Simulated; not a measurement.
## Hf(0001) + 1 layer Zr(0001) / 4.0 Å vacuum / Hf(0001): current against voltage

Wanted: I(V), the biased transmission and the potential profile of Hf(0001) + 1 layer Zr(0001) / 4.0 Å vacuum / Hf(0001).

Program: an electronic-structure code. Level of theory: plane-wave DFT, PBE, PAW files; density and current solved under bias between two reservoirs (Landauer), atoms on ideal sites; PAW set soft_1. Results are calculated unless marked as measured.

### Step 1. The starting structure

The cell holds 21 atoms: 20 Hf and 1 Zr. Cell: a = 3.197 Å, b = 3.197 Å, c = 66.100 Å, α = 90.0°, β = 90.0°, γ = 120.0°. It derives from Hf and Zr. Regions: left lead, 11 atoms (10 Hf and 1 Zr); right lead, 10 atoms (10 Hf). Vacuum lies along c.

### Step 2. Current against voltage

The density is solved on a 7×7 mesh with one point along the slab's normal, since vacuum closes the cell; the transmission takes a finer 20×20 mesh, because tunnelling weighs small parts of the zone. The current is taken at 300 K, and the energy step of 0.036 eV resolves that Fermi function; the density is filled with the wider smearing of 0.1 eV, which the coarser mesh needs. The outer part of each lead acts as a reservoir. Both signs of the bias are run because the two electrodes differ.

input.yaml reads:

```yaml
crystal:
  lattice:
    - [3.1967, 0.0, 0.0]
    - [-1.59835, 2.7684234083, 0.0]
    - [0.0, 0.0, 66.0999751343]
  atoms:
    - { symbol: Hf, position: [0.3333333333, 0.6666666667, 0.1059001911] }
    - { symbol: Hf, position: [0.6666666667, 0.3333333333, 0.1441589045] }
    - { symbol: Hf, position: [0.3333333333, 0.6666666667, 0.1824176178] }
    - { symbol: Hf, position: [0.6666666667, 0.3333333333, 0.2206763311] }
    - { symbol: Hf, position: [0.3333333333, 0.6666666667, 0.2589350445] }
    - { symbol: Hf, position: [0.6666666667, 0.3333333333, 0.2971937578] }
    - { symbol: Hf, position: [0.3333333333, 0.6666666667, 0.3354524711] }
    - { symbol: Hf, position: [0.6666666667, 0.3333333333, 0.3737111845] }
    - { symbol: Hf, position: [0.3333333333, 0.6666666667, 0.4119698978] }
    - { symbol: Hf, position: [0.6666666667, 0.3333333333, 0.4502286111] }
    - { symbol: Zr, position: [0.3333333333, 0.6666666667, 0.4892569939] }
    - { symbol: Hf, position: [0.3333333333, 0.6666666667, 0.5497713889] }
    - { symbol: Hf, position: [0.6666666667, 0.3333333333, 0.5880301022] }
    - { symbol: Hf, position: [0.3333333333, 0.6666666667, 0.6262888155] }
    - { symbol: Hf, position: [0.6666666667, 0.3333333333, 0.6645475289] }
    - { symbol: Hf, position: [0.3333333333, 0.6666666667, 0.7028062422] }
    - { symbol: Hf, position: [0.6666666667, 0.3333333333, 0.7410649555] }
    - { symbol: Hf, position: [0.3333333333, 0.6666666667, 0.7793236689] }
    - { symbol: Hf, position: [0.6666666667, 0.3333333333, 0.8175823822] }
    - { symbol: Hf, position: [0.3333333333, 0.6666666667, 0.8558410955] }
    - { symbol: Hf, position: [0.6666666667, 0.3333333333, 0.8940998089] }
kpoints:
  mp_grid: { grid: [7, 7, 1] }
hamiltonian:
  xc: pbe
  pseudopotentials: { kind: paw, paw: { folder: soft_1 } }
scf:
  occupations: { method: fermi_dirac, width: 0.1 }
  max_iter: 80
output:
  current_voltage:
    leads: [[4, 6], [15, 17]]
    bias: [0.5, -0.5, 1.0, -1.0]
    kmesh: [20, 20]
    de: 0.036
    electrode_ends: [10, 11]
  write_potential: true
  write_density: true
  volumetric_format: npy
  elf: true
```

Launch:

```console
$ dft run input.yaml --threads 4 --pin off --max-ram 15360MiB --backend cpu --events-out ev --progress --plain --runs-dir out
```

Numbers of over 12 decimals in the logs are rounded to 6 here.

The program printed:

```text
Engine: dft, aarch64-unknown-linux-gnu
Pseudopotentials: kind: paw
Pseudopotential: Hf, paw, valence charge 26, recommended cutoff 420 eV (normal), soft_1/Hf.paw
Pseudopotential: Zr, paw, valence charge 12, recommended cutoff 420 eV (normal), soft_1/Zr.paw
Functional definition: PBE
  parameter kappa = 0.804
  parameter beta = 0.066725
  exchange = pbe_x(kappa = kappa, mu = beta*pi^2/3)
  correlation = pbe_c(beta = beta)
Crystal: 21 atoms, lattice volume = 584.973 Å³
Basis set: ecut = 420 eV, 11585 PW (Γ)
Bands: 320, of which v1, the nominal top of the filled ones, is band 266 counted from 1 (265 counted from 0)
Symmetry: 6 space group operations
Space group: P3m1 (ITA 156), of the structure as read, at distance tolerance 8.4e-5 Å
k-points: 8 of 49 (time reversal used)
Non-local potential: Hf, projectors of the file, l = 0: 3, l = 1: 2, l = 2: 2, l = 3: 3
Non-local potential: Zr, projectors of the file, l = 0: 3, l = 1: 2, l = 2: 2, l = 3: 1
PAW form: soft (Blöchl's): semilocal exchange-correlation on the pseudo side does not see the compensation charge
PAW one-centre angular grid: Hf, 590 points (default); XC on 64 Gauss nodes
PAW one-centre angular grid: Zr, 590 points (default); XC on 64 Gauss nodes
Initial density: superposition of atomic densities (neutral atoms: chi_scale 0, normalization atom)
Initial wavefunctions: pseudopotential atomic-orbital guess
Functional: x = pbe(κ = 0.804, μ = 0.219515), c = pbe(β = 0.066725)
SCF iter   1: F=—  HF=-318630.611462 eV  |F-HF|=—  |Δ(HF+E_count)|=         —  Δρ=3.69e-2  dr2=2.42e2  ethr=3.10e-3  ⟨swp⟩=6.9  Hψ=8217  notcnv=0  defer=49
preconditioner: auto → LDOS  [metal: Δε(μ)=0.018 eV  Ē_g=16.523 eV  σ=0.100 eV  W_gap=0.04  n_scr=242 (ndim 8)  ℏωp=34.0 eV  f_vac=0.169  D(μ)=25.64/eV (n_scr^D=268)  β→1.0]
SCF iter   2: F=—  HF=-318629.523029 eV  |F-HF|=—  |Δ(HF+E_count)|=    1.09e0  Δρ=3.05e-2  dr2=4.76e2  ethr=3.10e-3  ⟨swp⟩=3.8  Hψ=5558  notcnv=0  defer=78
SCF iter   3: F=—  HF=-318625.304886 eV  |F-HF|=—  |Δ(HF+E_count)|=    4.22e0  Δρ=8.54e-3  dr2=5.84e0  ethr=3.10e-3  ⟨swp⟩=4.2  Hψ=6294  notcnv=0  defer=71
SCF iter   4: F=—  HF=-318625.178876 eV  |F-HF|=—  |Δ(HF+E_count)|=   1.26e-1  Δρ=2.93e-3  dr2=3.54e0  ethr=1.10e-3  ⟨swp⟩=3.4  Hψ=3484  notcnv=0  defer=69
SCF iter   5: F=—  HF=-318625.168401 eV  |F-HF|=—  |Δ(HF+E_count)|=   1.05e-2  Δρ=1.41e-3  dr2=3.90e-2  ethr=6.65e-4  ⟨swp⟩=2.4  Hψ=2917  notcnv=0  defer=69
SCF iter   6: F=—  HF=-318625.162435 eV  |F-HF|=—  |Δ(HF+E_count)|=   5.97e-3  Δρ=4.68e-4  dr2=7.68e-2  ethr=7.33e-6  ⟨swp⟩=2.2  Hψ=4752  notcnv=0  defer=69
SCF iter   7: F=—  HF=-318625.162440 eV  |F-HF|=—  |Δ(HF+E_count)|=   5.40e-6  Δρ=2.36e-4  dr2=9.91e-3  ethr=7.33e-6  ⟨swp⟩=1.1  Hψ=2716  notcnv=0  defer=69
SCF iter   8: F=—  HF=-318625.162458 eV  |F-HF|=—  |Δ(HF+E_count)|=   1.76e-5  Δρ=8.84e-5  dr2=1.58e-3  ethr=1.86e-6  ⟨swp⟩=2.4  Hψ=3160  notcnv=0  defer=69
SCF iter   9: F=—  HF=-318625.162472 eV  |F-HF|=—  |Δ(HF+E_count)|=   1.43e-5  Δρ=4.39e-5  dr2=3.13e-4  ethr=2.97e-7  ⟨swp⟩=2.1  Hψ=3078  notcnv=0  defer=69
SCF iter  10: F=—  HF=-318625.162491 eV  |F-HF|=—  |Δ(HF+E_count)|=   1.91e-5  Δρ=1.51e-5  dr2=3.94e-5  ethr=5.89e-8  ⟨swp⟩=2.4  Hψ=3279  notcnv=0  defer=69
SCF iter  11: F=—  HF=-318625.162095 eV  |F-HF|=—  |Δ(HF+E_count)|=   3.96e-4  Δρ=6.00e-6  dr2=3.12e-6  ethr=7.41e-9  ⟨swp⟩=2.9  Hψ=4712  notcnv=0  defer=69
SCF iter  12: F=—  HF=-318625.162096 eV  |F-HF|=—  |Δ(HF+E_count)|=   1.73e-7  Δρ=3.29e-6  dr2=5.17e-7  ethr=5.87e-10  ⟨swp⟩=4.4  Hψ=5056  notcnv=0  defer=69
SCF iter  13: F=—  HF=-318625.162096 eV  |F-HF|=—  |Δ(HF+E_count)|=   1.27e-7  Δρ=1.63e-6  dr2=1.03e-7  ethr=1.88e-11  ⟨swp⟩=26.4  Hψ=19631  notcnv=0
SCF iter  14: F=-318625.162096 eV  HF=-318625.162096 eV  |F-HF|=3.67e-9  |Δ(HF+E_count)|=   1.03e-8  Δρ=8.76e-7  dr2=6.84e-9  ethr=1.88e-11  ⟨swp⟩=4.5  Hψ=7203  notcnv=0
SCF 1 converged in 14 iterations: F = -318625.162096 eV  dr2 = 6.84e-9
  greatest PAW one-centre occupation: 0.999 electrons in one spin orbital (limit 2), on the Hf atom at site 0 (counted from 0), in its partial waves of l = 0
bias +0 V, iteration  1: dr2 1.82e-1 eV, mean Fermi level 13.6575 eV
bias +0 V, iteration  2: dr2 7.65e-3 eV, mean Fermi level 13.6572 eV
bias +0 V, iteration  3: dr2 1.45e-3 eV, mean Fermi level 13.6573 eV
bias +0 V, iteration  4: dr2 1.42e-4 eV, mean Fermi level 13.6582 eV
bias +0 V, iteration  5: dr2 1.07e-5 eV, mean Fermi level 13.6582 eV
bias +0 V, iteration  6: dr2 2.95e-7 eV, mean Fermi level 13.6583 eV
bias +0 V, iteration  7: dr2 1.07e-7 eV, mean Fermi level 13.6584 eV
bias +0 V, iteration  8: dr2 2.61e-8 eV, mean Fermi level 13.6584 eV
bias +0.5 V, iteration  1: dr2 3.70e2 eV, mean Fermi level 13.6111 eV
bias +0.5 V, iteration  2: dr2 1.57e1 eV, mean Fermi level 13.6479 eV
bias +0.5 V, iteration  3: dr2 1.89e0 eV, mean Fermi level 13.6529 eV
bias +0.5 V, iteration  4: dr2 4.50e-2 eV, mean Fermi level 13.6533 eV
bias +0.5 V, iteration  5: dr2 6.05e-4 eV, mean Fermi level 13.6539 eV
bias +0.5 V, iteration  6: dr2 1.65e-4 eV, mean Fermi level 13.6537 eV
bias +0.5 V, iteration  7: dr2 6.62e-5 eV, mean Fermi level 13.6539 eV
bias +0.5 V, iteration  8: dr2 3.90e-6 eV, mean Fermi level 13.6539 eV
bias +0.5 V, iteration  9: dr2 1.02e-6 eV, mean Fermi level 13.6539 eV
bias +0.5 V, iteration 10: dr2 6.03e-8 eV, mean Fermi level 13.6539 eV
bias -0.5 V, iteration  1: dr2 2.26e0 eV, mean Fermi level 13.6720 eV
bias -0.5 V, iteration  2: dr2 3.36e-1 eV, mean Fermi level 13.6719 eV
bias -0.5 V, iteration  3: dr2 1.38e-2 eV, mean Fermi level 13.6728 eV
bias -0.5 V, iteration  4: dr2 1.90e-3 eV, mean Fermi level 13.6732 eV
bias -0.5 V, iteration  5: dr2 1.24e-4 eV, mean Fermi level 13.6730 eV
bias -0.5 V, iteration  6: dr2 1.78e-5 eV, mean Fermi level 13.6731 eV
bias -0.5 V, iteration  7: dr2 2.40e-6 eV, mean Fermi level 13.6731 eV
bias -0.5 V, iteration  8: dr2 4.54e-7 eV, mean Fermi level 13.6731 eV
bias -0.5 V, iteration  9: dr2 2.74e-8 eV, mean Fermi level 13.6731 eV
bias +1 V, iteration  1: dr2 3.62e0 eV, mean Fermi level 13.6338 eV
bias +1 V, iteration  2: dr2 5.59e-1 eV, mean Fermi level 13.6362 eV
bias +1 V, iteration  3: dr2 8.44e-2 eV, mean Fermi level 13.6393 eV
bias +1 V, iteration  4: dr2 5.35e-2 eV, mean Fermi level 13.6381 eV
bias +1 V, iteration  5: dr2 9.15e-3 eV, mean Fermi level 13.6388 eV
bias +1 V, iteration  6: dr2 2.65e-3 eV, mean Fermi level 13.6389 eV
bias +1 V, iteration  7: dr2 1.80e-4 eV, mean Fermi level 13.6390 eV
bias +1 V, iteration  8: dr2 2.15e-5 eV, mean Fermi level 13.6391 eV
bias +1 V, iteration  9: dr2 1.97e-6 eV, mean Fermi level 13.6390 eV
bias +1 V, iteration 10: dr2 3.43e-7 eV, mean Fermi level 13.6390 eV
bias +1 V, iteration 11: dr2 4.18e-8 eV, mean Fermi level 13.6390 eV
bias -1 V, iteration  1: dr2 8.50e-1 eV, mean Fermi level 13.6669 eV
bias -1 V, iteration  2: dr2 3.68e-1 eV, mean Fermi level 13.6728 eV
bias -1 V, iteration  3: dr2 2.01e-1 eV, mean Fermi level 13.6742 eV
bias -1 V, iteration  4: dr2 3.31e-2 eV, mean Fermi level 13.6759 eV
bias -1 V, iteration  5: dr2 2.05e-2 eV, mean Fermi level 13.6752 eV
bias -1 V, iteration  6: dr2 4.93e-3 eV, mean Fermi level 13.6752 eV
bias -1 V, iteration  7: dr2 3.59e-4 eV, mean Fermi level 13.6753 eV
bias -1 V, iteration  8: dr2 4.18e-5 eV, mean Fermi level 13.6752 eV
bias -1 V, iteration  9: dr2 4.24e-6 eV, mean Fermi level 13.6752 eV
bias -1 V, iteration 10: dr2 8.88e-7 eV, mean Fermi level 13.6752 eV
bias -1 V, iteration 11: dr2 9.62e-8 eV, mean Fermi level 13.6752 eV
transmission: 170 of 1628 steps passed
transmission: 326 of 1628 steps passed
[...]
transmission: 1628 of 1628 steps passed
WARN: The output density's exchange-correlation potential varies sharply where the density is thin. Do not read a vacuum level from v_tot or v_xc, or from such a field of the output density. On a cell that repeats whose density bears no net charge and no dipole along the vacuum's axis use v_es (v_loc + v_h of the components); under efield.dipole_correction with no amplitude use v_es + v_field, which holds any externa [...]
SCF converged after 14 iterations
Free energy (F): -318625.162096 eV
Harris-Foulkes:  -318625.162096 eV  (|F-HF|=3.67e-9)
Internal energy: -318624.445526 eV  (E = F + TS)
E sigma→0 (E₀):  -318624.803811 eV
Entropy (-TS):   -0.716570 eV (-34.122 meV/atom)
Fermi energy:    13.664035 eV
--- Per-component energies (eV) ---
  E_band       = -2634.501646
  E_kinetic    = 8483.576259
  E_local      = -913650.796411  (includes V_loc(G=0)·N_el)
  E_nonlocal   = 1231.489553
  E_hartree    = 453910.607131
  E_xc         = -5480.983299
  E_vxc        = -5271.529744  (∫ρ·V_xc dr)
  E_paw        = -156889.557209  (= ΣΔE_a)
  E_vpaw       = -1248.501965  (= ΣTr[D̂ρ^β])
  E_aug_tail   = 0.001616  (compensation charges beyond the density's cutoff)
  E_ewald      = 293771.216835
  E_smearing   = -0.716570  (= −TS)
  E_closure    = 0.000000  (closes the sum)
  Σ components = -318625.162096   (vs F -318625.162096, Δ=0.00e0)
--- Band table (eV; the first three rows and the last of 8) ---
  k-point 0: bands = [... 262 lower, 14.5715, 14.5943, 14.6359, 14.6359, 14.6375, 14.6375, 14.6434, 14.6462, ... 50 higher]
  k-point 1: bands = [... 262 lower, 13.9173, 13.9646, 14.0088, 14.0935, 14.1021, 14.1425, 14.2170, 14.2951, ... 50 higher]
  k-point 2: bands = [... 262 lower, 13.1482, 13.1690, 13.3150, 13.5659, 13.5661, 13.9152, 13.9668, 14.0472, ... 50 higher]
  k-point 7: bands = [... 262 lower, 12.8373, 12.9739, 13.2331, 13.2961, 13.3163, 13.3919, 13.4482, 13.4788, ... 50 higher]
--- Current–voltage curve ---
  leads      : [4, 6] from 7.00 to 29.76 and [15, 17] from 36.34 to 59.10 Å, reservoirs outside 21.48 and 44.62
  electrodes : end at 32.34 and 36.34 Å
  density    : 393 bands, filled at a thermal energy of 1.000e-1 eV; current at 300 K
  bias (V)   current (A)   every other point   every other energy   edges, levels   drop (V)   electrons moved   misfit (meV)   iterations
        +0      0.0000e0            0.0000e0             0.0000e0        0.0000e0     +0.000            0.00e0           39.8   8
      +0.5     2.5449e-6           2.9674e-6            2.5191e-6       8.8522e-8     +0.410          -2.81e-3           75.0   10
      -0.5    -2.6187e-6          -2.8784e-6           -2.6196e-6       1.6107e-8     -0.412           3.97e-3           67.4   9
        +1     5.0306e-6           5.2041e-6            5.0432e-6       4.5780e-8     +0.814          -2.86e-3          133.9   11
        -1    -5.4173e-6          -6.0354e-6           -5.4126e-6       4.3165e-8     -0.805           5.46e-3          101.5   11
  At 0 V the conductance is 1.0538e-5 S, 1.1908e14 S/m².
```

Wall time 42 min (4 threads of Arm Neoverse V1, shared host); peak memory 5.5 GiB; 2.5 h of CPU time.

Reading the cycles: dr2 is the Hartree energy of the density residual (eV), the measure of convergence; HF is the Harris–Foulkes estimate of the energy, which meets the free energy F at convergence.

Numbers from this step:

```yaml
free_energy: -318625.1621 eV
energy_at_zero_smearing: -318624.8038 eV
fermi_energy: 13.66 eV
conductance_at_0_v: 1.19e14 S/m²
conductance_at_0_v_per_cell: 0.1360 G₀
current_at_0p5_v: 2.54e-6 A
voltage_drop_at_0p5_v: 0.4101 V
current_at_minus_0p5_v: -2.62e-6 A
voltage_drop_at_minus_0p5_v: -0.4117 V
current_at_1_v: 5.03e-6 A
voltage_drop_at_1_v: 0.8142 V
current_at_minus_1_v: -5.42e-6 A
voltage_drop_at_minus_1_v: -0.8048 V
cell_area: 8.850 Å²
i_v_at_the_lowest_positive_bias_per_cell: 0.06569 G₀
```

Cell area 8.850 Å². Table of current through one cell, I by bias:

```
bias (V)  current through one cell, I (μA)
  -1.000                             -5.42
  -0.500                             -2.62
   0.000                                 0
   0.500                              2.54
   1.000                              5.03
```

Curves for up to five of the biases; the window between the two Fermi levels is ±V/2. Table of transmission per spin, zone mean by energy, zero at the mean Fermi level; read off at these points:

```
energy (eV)    0 V   0.5 V  -0.5 V     1 V    -1 V
     -0.792      -       -       -  0.0317  0.0472
     -0.720      -       -       -  0.0569  0.0610
     -0.648      -       -       -  0.0711  0.0802
     -0.540      -  0.0652  0.0741  0.0649  0.0937
     -0.468      -  0.0585  0.0679  0.0770   0.104
     -0.396      -  0.0612  0.0510  0.0995   0.114
     -0.324      -  0.0408  0.0572  0.0886   0.115
     -0.252  0.125  0.0394  0.0367  0.0906   0.101
     -0.144  0.152  0.0514  0.0445  0.0563  0.0422
     -0.072  0.137  0.0402  0.0377  0.0541  0.0656
      0.000  0.130  0.0622  0.0674  0.0317  0.0565
      0.072  0.178   0.103   0.113  0.0703  0.0571
      0.144  0.171  0.0878  0.0845  0.0628  0.0706
      0.252  0.239  0.0867   0.104  0.0539  0.0427
      0.324      -   0.116   0.131  0.0596  0.0823
      0.396      -   0.124   0.108  0.0257  0.0407
      0.468      -   0.130   0.177  0.0368  0.0462
      0.540      -   0.176   0.258  0.0374  0.0552
      0.648      -       -       -  0.0336  0.0538
      0.720      -       -       -  0.0429   0.103
      0.792      -       -       -  0.0949  0.0731
```

Open channels of the leads at 0 V, zone mean against energy, zero at the Fermi level:

```
energy (eV)  channels left  channels right
     -0.288           0.45            0.45
     -0.252           0.57            0.57
     -0.216          0.555           0.555
     -0.180          0.525           0.525
     -0.144          0.585           0.585
     -0.108           0.63            0.63
     -0.072          0.645           0.645
     -0.036          0.615           0.615
      0.000          0.665           0.665
      0.036           0.71            0.71
      0.072           0.77            0.77
      0.108           0.71           0.695
      0.144          0.725           0.725
      0.180          0.845           0.843
      0.216          0.905           0.905
      0.252          0.965           0.965
      0.288           1.07            1.07
```

The Hartree potential energy less that at 0 V, planar mean by z:

```
z (Å)  0.5 V (eV)  -0.5 V (eV)  1 V (eV)  -1 V (eV)
  0.0    -0.00934       0.0107   -0.0238     0.0136
  2.5       0.128       -0.126     0.249     -0.259
  5.0       0.245       -0.239     0.481     -0.487
  7.5       0.246       -0.235     0.482     -0.484
 10.0       0.245       -0.236     0.480     -0.483
 12.5       0.244       -0.233     0.478     -0.479
 15.0       0.239       -0.227     0.469     -0.469
 17.5       0.233       -0.215     0.453     -0.443
 20.0       0.222       -0.200     0.439     -0.404
 22.5       0.207       -0.189     0.404     -0.379
 25.0       0.198       -0.184     0.392     -0.352
 27.5       0.148       -0.161     0.323     -0.313
 30.0       0.116       -0.152     0.249     -0.255
 32.5      0.0695       -0.111     0.208     -0.142
 35.0     -0.0672       -0.125    -0.132     -0.191
 37.5      -0.133        0.135    -0.241      0.289
 40.0      -0.180        0.206    -0.363      0.399
 42.5      -0.184        0.215    -0.373      0.421
 45.0      -0.201        0.227    -0.408      0.430
 47.5      -0.223        0.246    -0.458      0.476
 50.0      -0.244        0.256    -0.497      0.497
 52.5      -0.251        0.263    -0.512      0.512
 55.0      -0.253        0.264    -0.517      0.516
 57.5      -0.256        0.265    -0.521      0.518
 60.0      -0.259        0.269    -0.528      0.526
 62.5      -0.204        0.207    -0.412      0.404
 65.0     -0.0696       0.0713    -0.144      0.134
```

ELF in the ca plane at fractional y = 0.667, with atoms of Hf and Zr within 0.2 Å of it. It is the smooth field of the valence electrons, not physical close to the nuclei.

Values, 5 rows by 16 columns, each cell a mean:
```
0.34 0.25 0.21 0.37 0.25 0.36 0.24 0.21 0.36 0.23 0.28 0.42 0.32 0.26 0.37 0.22
0.27 0.22 0.22 0.25 0.26 0.27 0.21 0.22 0.26 0.33 0.18 0.34 0.20 0.28 0.27 0.22
0.32 0.50 0.48 0.38 0.75 0.32 0.48 0.53 0.39 0.67 0.35 0.19 0.30 0.76 0.35 0.53
0.37 0.64 0.58 0.45 0.83 0.37 0.62 0.65 0.46 0.57 0.42 0.17 0.36 0.84 0.40 0.66
0.25 0.23 0.26 0.24 0.42 0.25 0.23 0.27 0.26 0.52 0.19 0.28 0.18 0.44 0.25 0.26
```
Columns run along c (16.0 Å, from fractional 0.35 to 0.59 of the cell), rows up along a (3.2 Å). Atoms in or near the plane, at fractional coordinates: Hf at (0.41, 0.33), Zr at (0.49, 0.33), Hf at (0.55, 0.33).

Electrostatic potential energy in the ca plane at fractional y = 0.667, with atoms of Hf and Zr within 0.2 Å of it. With pseudopotentials it is smooth inside the atoms' cores, unlike the true potential.

Ten even steps from '0' (-31 eV) to '9' (17 eV), each cell a mean:
```
99876578999889998755789998889999999988999876
99875578999889998755789998899999999988999875
89887788987667898877889876678999998766789987
78998899874224789988999730026899997422368998
58999999852332589999998500004899985234258999
48999999852442589999998500003899985234248999
68999999873223689999998620016899987322368999
89987788987667899877899875568999998765789987
```
Columns run along c (16.0 Å, from fractional 0.35 to 0.59 of the cell; values clipped at the 3rd and 97th percentile), rows up along a (3.2 Å). Atoms in or near the plane, at fractional coordinates: Hf at (0.41, 0.33), Zr at (0.49, 0.33), Hf at (0.55, 0.33).

Valence density in the ca plane at fractional y = 0.667, with atoms of Hf and Zr within 0.2 Å of it. It is the smooth field of the valence electrons, not physical close to the nuclei.

Ten steps, logarithmic in the rise over the least value, from '0' (0 e/Å³) to '9' (37 e/Å³), each cell a mean:
```
00012210000000000122100000000000000000000012
00012210000000000122100000000000000000000012
00011110001111000111100011110000000111100011
10000000013553100000000134431000001355310000
21000000026996210000000245542000002699621000
21000000126997210000000245542000002699731000
10000000013664100000000134431000001366410000
00001100001221000011000012210000000122100001
```
Columns run along c (16.0 Å, from fractional 0.35 to 0.59 of the cell), rows up along a (3.2 Å). Atoms in or near the plane, at fractional coordinates: Hf at (0.41, 0.33), Zr at (0.49, 0.33), Hf at (0.55, 0.33).

The biased cycles converged, and the potential of a lead differs from one period to the next by at most 134 meV, more than the few hundredths of an eV wanted.

By hand: at 1 V the transmission averages 0.0641 per spin between −V/2 and V/2, so I ≈ G0 T V = 7.748×10⁻⁵ S × 0.0641 × 1 V = 5.0e-6 A, against 5.0e-6 A from the program's sum.

[end of part 1 of 2]

[Logs are printed without paths, hosts, clocks, repeated set-up lines and the standing remarks that a program may print on its own settings, such as how far it seeks lower states.]

[Hosts, paths, dates, database ids (printed as entryN), source tags and the programs' standing remarks are cut or masked in the printed files.]
